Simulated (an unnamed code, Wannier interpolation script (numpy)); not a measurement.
**Spin Hall response of 2H PtSSe monolayer**

How well does 2H PtSSe monolayer turn a charge current into a spin current?

Program: the unnamed code. Level of theory: PBE, plane waves, spinors with spin–orbit coupling; Wannier interpolation. Results are calculated unless marked as measured.

## Step 1: Starting point

The cell holds 3 atoms: 1 Pt, 1 S and 1 Se. Cell: a = 3.166 Å, b = 3.166 Å, c = 16.210 Å, α = 90.0°, β = 90.0°, γ = 120.0°. own sheet built from covalent radii, 13 A of vacuum; start for a relaxation. Vacuum lies along c.

 

## Step 2: Coarse relaxation

The built sheet is only a guess, so atoms and in-plane cell are relaxed first, cheaply: no spin–orbit coupling and a coarse mesh. The height of the cell is held.

Contents of input.yaml:

```yaml
crystal:
  lattice:
    - [3.16589, 0.0, 0.0]
    - [-1.582945, 2.741741, 0.0]
    - [0.0, 0.0, 16.21]
  atoms:
    - { symbol: Pt, position: [0.0, 0.0, 0.50458064] }
    - { symbol: S, position: [0.33333333, 0.66666667, 0.59685141] }
    - { symbol: Se, position: [0.33333333, 0.66666667, 0.39856795] }
kpoints:
  mp_grid: { grid: [6, 6, 1] }
scf:
  occupations: { method: fermi_dirac, width: 0.05 }
  max_iter: 100
hamiltonian:
  xc: pbe
relax:
  adjacent_minimum: "off"
  f_tol: 0.05
  max_steps: 40
  cell: { fix: [c, alpha, beta] }
```

Launch:

```bash
dft run input.yaml --threads 4 --pin off --max-ram 10240MiB --backend cpu --events-out ev --progress --plain --runs-dir out
```

Numbers of over 12 decimals in the logs are rounded to 6 here.

What it wrote:

```text
Engine: dft, aarch64-unknown-linux-gnu
Pseudopotentials: kind: paw
Pseudopotential: Pt, paw, valence charge 18, recommended cutoff 420 eV (normal), Pt.paw
Pseudopotential: S, paw, valence charge 6, recommended cutoff 420 eV (normal), S.paw
Pseudopotential: Se, paw, valence charge 16, recommended cutoff 420 eV (normal), Se.paw
Functional definition: PBE
  parameter kappa = 0.804
[...]
F+E_penalty+E_count = -18893.75106441 eV   max|allowed force component| = 9.387e-4 eV/Å   (the final SCF, on the basis selected at the relaxed cell)
  cell:  # Å, volume = 173.7850 Å³
    - [3.518433, 0.0, 0]
    - [-1.759217, 3.047052, 0]
    - [0, 0, 16.21]
  atoms:
    - { symbol: Pt, position: [-3.700743401630845e-17, -2.4671622953265834e-17, 0.506268] }
    - { symbol: S, position: [0.333333, 0.666667, 0.587282] }
    - { symbol: Se, position: [0.333333, 0.666667, 0.406450] }
[key lines of the parts left out:]
SCF converged after 8 iterations
Free energy (F): -18893.751064 eV
Fermi energy:    0.808629 eV
P = ⅓ Tr σ = 0.0094 GPa (0.094 kbar)
```

Wall time 6.1 s (4 threads of Arm Neoverse V2, shared host); peak memory 0.44 GiB; 21 s of CPU time.

Step by step:

```tsv
step	energy less that of the first step (eV)	largest force component (eV/Å)	pressure (GPa)	volume (Å³)
1	0.0000	1.5122	6.89	140.70
2	-0.4580	0.6705	0.58	155.12
3	-0.6146	0.2729	-0.14	168.91
4	-0.6261	0.1463	-0.01	173.42
5	-0.6273	0.0447	0.07	172.66
6	-0.6273	0.0176	-0.05	173.07
7	-0.6274	0.0033	0.00	172.88
8*	-0.6349	0.0023	0.09	172.88
9	-0.6353	0.0010	0.01	173.78
10*	-0.6353	0.0009	0.01	173.78
```

Relaxation steps marked * repeat the geometry before them on a plane-wave basis chosen anew for their cell, so energy and pressure can jump there.

The run keeps the 6 symmetry operations that it works with, so distortions that break them were not tested.

```tsv
cell as run	before	after	change
a (Å)	3.166	3.518	+11.1 %
b (Å)	3.166	3.518	+11.1 %
```

The atoms that moved most (Å, along periodic axes as changes of fractional coordinates times the final cell, across vacuum about the mean position):

```tsv
atom	dx	dy	dz	length
S2	0.000	0.000	-0.155	0.155
Se3	0.000	0.000	0.128	0.128
Pt1	0.000	0.000	0.027	0.027
```

The relaxed structure:

```
Pt S Se
1.0
     3.51843    0.00000    0.00000
    -1.75922    3.04705    0.00000
     0.00000    0.00000   16.21000
Pt S Se
1 1 1
Cartesian
  0.0000 0.0000 8.2066
  0.0000 2.0314 9.5198
  0.0000 2.0314 6.5886
```

## Step 3: Relaxation

A finer mesh and a tighter force limit carry the relaxation on; a new start also renews the basis for the changed cell.

Contents of input.yaml:

```yaml
crystal:
  lattice:
    - [3.5184330824, 0.0, 0.0]
    - [-1.7592165412, 3.0470524309, 0.0]
    - [0.0, 0.0, 16.21]
  atoms:
    - { symbol: Pt, position: [0.0, 0.0, 0.5062678813] }
    - { symbol: S, position: [0.3333333333, 0.6666666667, 0.5872819068] }
    - { symbol: Se, position: [0.3333333333, 0.6666666667, 0.406450212] }
kpoints:
  mp_grid: { grid: [8, 8, 1] }
scf:
  occupations: { method: fermi_dirac, width: 0.05 }
  max_iter: 100
hamiltonian:
  xc: pbe
relax:
  adjacent_minimum: "off"
  f_tol: 0.01
  max_steps: 60
  cell: { fix: [c, alpha, beta] }
```

What it wrote:

```text
[...]
Crystal: 3 atoms, lattice volume = 173.785 Å³
Basis set: ecut = 420 eV, 3361 PW (Γ), exchange–correlation on 48×48×240 points (8 copies of the dense FFT grid, shifted against one another)
Bands: 24, of which v1, the nominal top of the filled ones, is band 20 counted from 1 (19 counted from 0)
Symmetry: 6 space group operations
[...]
k-points: 10 of 64 (time reversal used)
[...]
P = ⅓ Tr σ = -0.0199 GPa (-0.199 kbar)
--- Relaxed structure (3 steps of the walk, 3 accepted, 1 SCFs on fresh bases) ---
[...]
cell:  # Å, volume = 177.0850 Å³
    - [3.551682, 0, 0]
    - [-1.775841, 3.075847, 0]
    - [0, 0, 16.21]
  atoms:
    - { symbol: Pt, position: [1.851186914325971e-19, -3.700743415524893e-17, 0.506539] }
    - { symbol: S, position: [0.333333, 0.666667, 0.585445] }
    - { symbol: Se, position: [0.333333, 0.666667, 0.408015] }
[key lines of the parts left out:]
SCF converged after 8 iterations
Free energy (F): -18893.733566 eV
Fermi energy:    0.767902 eV
```

It took 3.2 s on 4 threads; peak memory 0.45 GiB.

Relaxation path:

```tsv
step	energy less that of the first step (eV)	largest force component (eV/Å)	pressure (GPa)	volume (Å³)
1	0.0000	0.1292	0.06	173.78
2	-0.0046	0.0174	0.04	176.37
3	-0.0047	0.0078	-0.02	177.09
4*	-0.0049	0.0079	-0.02	177.09
```

Relaxation steps marked * repeat the geometry before them on a plane-wave basis chosen anew for their cell, so energy and pressure can jump there.

Forces are held to the 6 operations that the run works with; a distortion that breaks them can't arise in this run.

```tsv
cell as run	before	after	change
a (Å)	3.518	3.552	+0.9 %
b (Å)	3.518	3.552	+0.9 %
```

The atoms that moved most (Å, along periodic axes as changes of fractional coordinates times the final cell, across vacuum about the mean position):

```tsv
atom	dx	dy	dz	length
S2	0.000	0.000	-0.030	0.030
Se3	0.000	0.000	0.025	0.025
```

Final coordinates:

```xyz
3
Lattice="3.5517 0.0000 0.0000 -1.7758 3.0758 0.0000 0.0000 0.0000 16.2100" Properties=species:S:1:pos:R:3
Pt    0.0000    0.0000    8.2110
S     0.0000    2.0506    9.4901
Se    0.0000    2.0506    6.6139
```

The relaxations use PAW potentials, the runs below norm-conserving ones.

## Step 4: The state with spin–orbit coupling

Without spin–orbit coupling the spin Hall conductivity of a non-magnetic crystal vanishes, so the run uses two-component states. It also sets the energy scale for the windows of the Wannier step. A path through the zone is solved too, as a test for the model.

Contents of input.yaml:

```yaml
crystal:
  lattice:
    - [3.5516823469, 0.0, 0.0]
    - [-1.7758411734, 3.0758471386, 0.0]
    - [0.0, 0.0, 16.21]
  atoms:
    - { symbol: Pt, position: [0.0, 0.0, 0.5065393174] }
    - { symbol: S, position: [0.3333333333, 0.6666666667, 0.5854453122] }
    - { symbol: Se, position: [0.3333333333, 0.6666666667, 0.4080153705] }
kpoints:
  mp_grid: { grid: [7, 7, 1] }
  band_path:
    path:
      - [0.0, 0.0, 0.0]
      - [0.5, 0.0, 0.0]
      - [0.3333333333, 0.3333333333, 0.0]
      - [0.0, 0.0, 0.0]
    npoints: 15
scf:
  occupations: { method: fermi_dirac, width: 0.05 }
  n_extra_bands: 8
  max_iter: 120
hamiltonian:
  xc: pbe
  pseudopotentials: { kind: nc_fr }
magnetization:
  noncollinear: true
  spin_orbit: true
basis:
  ecutwfc: 940.0
output:
  write_bands: true
  eigenvalues: true
checkpoint:
  write: ck
```

What it wrote:

```text
Warning: basis.ecutwfc = 940 eV is below the records' recommended 1170.089609 eV, and the density's cutoff is lower with it unless basis.ecutrho_ratio is high enough to keep the records' density cutoff: compare with a run at a higher cutoff
[...]
non-collinear run that drives no moment, with spin-orbit: no starting moment large enough to seed its density (crystal.atoms[].spin), no starting occupations that ask for one, no magnetisation constraint and no magnetic field, so the semilocal B_xc is pinned to zero
Crystal: 3 atoms, lattice volume = 177.085 Å³
Basis set: ecut = 940 eV, 11571 PW (Γ)
Bands: 48, of which v1, the nominal top of the filled ones, is band 40 counted from 1 (39 counted from 0)
Symmetry: 6 space group operations + 6 with time reversal
[...]
k-points: 8 of 49 (time reversal used)
Projection manifold: j_resolved (fully-relativistic pseudo-atomic orbitals)
[...]
SCF iter   1: F=—  HF=-7158.683361 eV  |F-HF|=—  |Δ(HF+E_count)|=         —  Δρ=4.93e-2  dr2=5.21e0  dr2_m=0.00e0 (ungated)  ethr=3.10e-3  |M|=0.00e0 ∫|m|=0.00e0 μB  |m|>n=0.0e0 m-floor=0.0e0 τ_xc=0.0e0  β_m=1.00  ⟨swp⟩=13.8  Hψ=2391  notcnv=0
[...]
spin=Noncollinear: LDOS preconditioning applied to the charge; magnetization (m_x, m_y, m_z) channels mix plain (no charge-response kernel on spin).
SCF iter   2: F=—  HF=-7157.907196 eV  |F-HF|=—  |Δ(HF+E_count)|=   7.76e-1  Δρ=1.42e-2  dr2=4.93e-1  dr2_m=0.00e0 (ungated)  ethr=3.10e-3  |M|=0.00e0 ∫|m|=0.00e0 μB  |m|>n=0.0e0 m-floor=0.0e0 τ_xc=0.0e0  β_m=1.00  ⟨swp⟩=3.1  Hψ=707  notcnv=0
[...]
SCF iter   8: F=-7157.839943 eV  HF=-7157.839943 eV  |F-HF|=2.54e-9  |Δ(HF+E_count)|=   2.57e-8  Δρ=1.42e-6  dr2=3.80e-9  dr2_m=0.00e0 (ungated)  ethr=2.50e-10  |M|=0.00e0 ∫|m|=0.00e0 μB  |m|>n=0.0e0 m-floor=0.0e0 τ_xc=0.0e0  ⟨swp⟩=3.8  Hψ=961  notcnv=0
SCF 1 converged in 8 iterations: F = -7157.839943 eV  dr2 = 3.80e-9
NSCF: frozen V_eff on 46 k-points
SCF converged after 8 iterations
Magnetization: |M| = 0.0000 μB,  M = (+0.0000, +0.0000, +0.0000) μB
Absolute magnetization: 0.0000 μB (∫|m|)
  site 0: m = (+0.0000, +0.0000, +0.0000) μB, |m| = 0.0000 μB  (R = 1.00 Å)
  site 1: m = (+0.0000, +0.0000, +0.0000) μB, |m| = 0.0000 μB  (R = 1.00 Å)
  site 2: m = (+0.0000, +0.0000, +0.0000) μB, |m| = 0.0000 μB  (R = 1.07 Å)
Free energy (F): -7157.839943 eV
[...]
Internal energy: -7157.821558 eV  (E = F + TS)
E sigma→0 (E₀):  -7157.830750 eV
Entropy (-TS):   -0.018384 eV (-6.128 meV/atom)
Fermi energy:    0.888080 eV
[...]
--- Band table (eV; the first three rows and the last of 8) ---
  k-point 0: bands = [... 36 lower, 1.1572, 1.1572, 1.2711, 1.2711, 1.6361, 1.6361, 1.6672, 1.6672, ... 4 higher]
  k-point 1: bands = [... 36 lower, 0.5131, 0.5588, 0.8637, 0.9733, 1.2106, 1.2165, 1.5398, 1.5556, ... 4 higher]
  k-point 2: bands = [... 36 lower, -0.3351, -0.1211, 0.2545, 0.2903, 0.9256, 1.1321, 1.8593, 1.8977, ... 4 higher]
  k-point 7: bands = [... 36 lower, -1.9726, -1.7040, -0.4163, 0.2839, 1.1883, 1.3486, 1.8863, 1.9845, ... 4 higher]
```

Run time: 44 s. Hardware: 4 threads; peak memory 2.1 GiB; 2.9 min of CPU time.

Read from the output:

- Fermi energy: 0.8881 eV

The run, held to time reversal, converged; its Fermi energy lies at 0.89 eV on this program's zero.

The cutoff lies under the one recommended for these potentials, to save time; total energies need not be converged at it.

## Step 5: Topological invariants

The run restarts from the converged density, follows the filled states over planes of the zone, and reads parities where the symmetry of the state allows it.

input.yaml, the sections that differ from step 4:

```yaml
kpoints:
  mp_grid: { grid: [7, 7, 1] }
checkpoint:
  read: ck
output:
  topological_invariants: true
# crystal, scf, hamiltonian, magnetization, basis: as in step 4
```

What it wrote:

```text
[...]
Crystal: 3 atoms, lattice volume = 177.085 Å³
Basis set: ecut = 940 eV, 11571 PW (Γ)
Bands: 48, of which v1, the nominal top of the filled ones, is band 40 counted from 1 (39 counted from 0)
Symmetry: 6 space group operations + 6 with time reversal
[...]
k-points: 8 of 49 (time reversal used)
[...]
--- Topological invariants of the lowest 40 bands, as many as the electrons (of this functional, at the state reached) ---
  two sampled axes: the sheet's index is ν = 0
  bands 40 and 41 are separated throughout the plane, as estimated from the states at the SCF's k-points
  smallest direct gap kept (no minimum is searched for): 0.1521 eV, known to 1.1e-3 eV, at k = (0.1964, 0.8036, 0.0000) in reciprocal vectors
  plane       ν
  k3 = 0      0
[key lines of the parts left out:]
Converged-ψ floor refinement (derivative, response, wavefunction or occupation consumer): ⟨swp⟩=7.2  Hψ=2907  notcnv=0
SCF converged after 3 iterations
Magnetization: |M| = 0.0000 μB,  M = (+0.0000, +0.0000, +0.0000) μB
Free energy (F): -7157.839943 eV
Fermi energy:    0.888052 eV
```

It took 45 s on 4 threads; peak memory 2.7 GiB.

Planes of the zone:

```tsv
normal	place	result
b3	centre	ν = 0
```

The Z₂ index is 0: no edge states are protected by time reversal. But these bands overlap the next ones in energy by 0.52 eV, so the system conducts: the index belongs to the lowest 40 bands, and no quantised response follows.

## Step 6: Overlaps and projections

The dense sums are done on a tight-binding model made from this coarse mesh. The frozen window covers the Fermi energy, where the model has to be best; the outer window reaches high to give the trial orbitals states to project on.

Trial orbitals: Pt 6s, Pt 5d, S 3s, S 3p, Se 4s and Se 4p (28 spinor functions). The windows are counted from the Fermi energy of the run before: outer to 10.0 eV above it, frozen to 2.3 eV.

Edit input.yaml of step 5 so:

```diff
@@ -25,3 +25,14 @@
   read: ck
+  post_process_only: true
 output:
-  topological_invariants: true
+  wannier:
+    kmesh: [5, 5, 1]
+    projections:
+      - { species: Pt, l: s, shell: 6 }
+      - { species: Pt, l: d, shell: 5 }
+      - { species: S, l: s, shell: 3 }
+      - { species: S, l: p, shell: 3 }
+      - { species: Se, l: s, shell: 4 }
+      - { species: Se, l: p, shell: 4 }
+    seedname: w
+    disentanglement: { window: [-14.47, 10.89], frozen_window: [-14.47, 3.22] }
```

What it wrote:

```text
[...]
Crystal: 3 atoms, lattice volume = 177.085 Å³
Basis set: ecut = 940 eV, 11571 PW (Γ)
Bands: 48, of which v1, the nominal top of the filled ones, is band 40 counted from 1 (39 counted from 0)
Symmetry: 6 space group operations + 6 with time reversal
[...]
k-points: 8 of 49 (time reversal used)
Projection manifold: j_resolved (fully-relativistic pseudo-atomic orbitals)
[...]
SCF 1: post-processed at a frozen density
[...]
WARN: eigensolver did not converge (k=0): 2 band(s) unlocked after 20 sweeps at ethr=4.14e-12 eV (storage-precision floor; scheduled 1.00e-12 eV) (lowest unlocked band 46, counted from 0; max residual 1.30e-4 eV among the unlocked bands, 1.30e-4 eV over every band; other slots of this pass that fall short are told together in one closing line; warning suppressed until the next SCF loop or pass starts)
WARN: eigensolver did not converge in 7 slots of this pass, the one above among them; of largest residual over every band (k=6): 2 band(s) unlocked (lowest unlocked band 46, counted from 0; max residual 2.83e-4 eV among the unlocked bands, 2.83e-4 eV over every band); of lowest unlocked band (k=3): band 44
the Wannier pass solved 7 of the 25 points of its mesh, and has the states at the others by symmetry: states obtained by the crystal's operations at points that were solved too leave a residual of 3.60e-13 eV (read by the count's bands and the next), within 6.67e-6 eV
[...]
post-processed at a frozen density (a non-self-consistent diagonalisation pass)
Frozen density: held to its close (this run's Kohn–Sham map moves it by 0.999 times the closing residual that it is held to, a close tighter than 2.5e-8 e/Å³ being held as that figure; up to 4 times is held)
Magnetization: |M| = 0.0000 μB,  M = (+0.0000, +0.0000, +0.0000) μB
Absolute magnetization: 0.0000 μB (∫|m|)
  site 0: m = (+0.0000, +0.0000, +0.0000) μB, |m| = 0.0000 μB  (R = 1.00 Å)
  site 1: m = (+0.0000, +0.0000, +0.0000) μB, |m| = 0.0000 μB  (R = 1.00 Å)
  site 2: m = (+0.0000, +0.0000, +0.0000) μB, |m| = 0.0000 μB  (R = 1.07 Å)
Free energy (F): -7157.839943 eV
[...]
Internal energy: -7157.821558 eV  (E = F + TS)
E sigma→0 (E₀):  -7157.830750 eV
Entropy (-TS):   -0.018384 eV (-6.128 meV/atom)
Fermi energy:    0.888080 eV
[...]
--- Band table (eV; the first three rows and the last of 8) ---
  k-point 0: bands = [... 36 lower, 1.1572, 1.1572, 1.2711, 1.2711, 1.6361, 1.6361, 1.6672, 1.6672, ... 4 higher]
  k-point 1: bands = [... 36 lower, 0.5131, 0.5588, 0.8637, 0.9733, 1.2106, 1.2165, 1.5398, 1.5556, ... 4 higher]
  k-point 2: bands = [... 36 lower, -0.3351, -0.1211, 0.2545, 0.2903, 0.9256, 1.1321, 1.8593, 1.8977, ... 4 higher]
  k-point 7: bands = [... 36 lower, -1.9726, -1.7040, -0.4163, 0.2839, 1.1883, 1.3486, 1.8863, 1.9845, ... 4 higher]
```

The job ended after 41 s (4 threads; peak memory 1.7 GiB; 2.7 min of CPU time).

The run warns that some states missed the solver's threshold; the test on the path below shows whether that reached the model.

The run wrote the overlaps, projections and energies for the next step.

[end of part 1 of 2]

[Logs and program files are shortened in this print: banners, set-up blocks, solver, clock and traceback lines can be left out without a mark of their own.]

[Logs are printed without paths, hosts, clocks, repeated set-up lines and the standing remarks that a program may print on its own settings, such as how far it seeks lower states.]

[Hosts, paths, dates, database ids (printed as entryN), source tags and the programs' standing remarks are cut or masked in the printed files.]

[Where a cell is said to come from a database of computed structures, the database is the Materials Project.]

[Lattice constants of own cells that a recipe calls measured were typed without a cited source.]
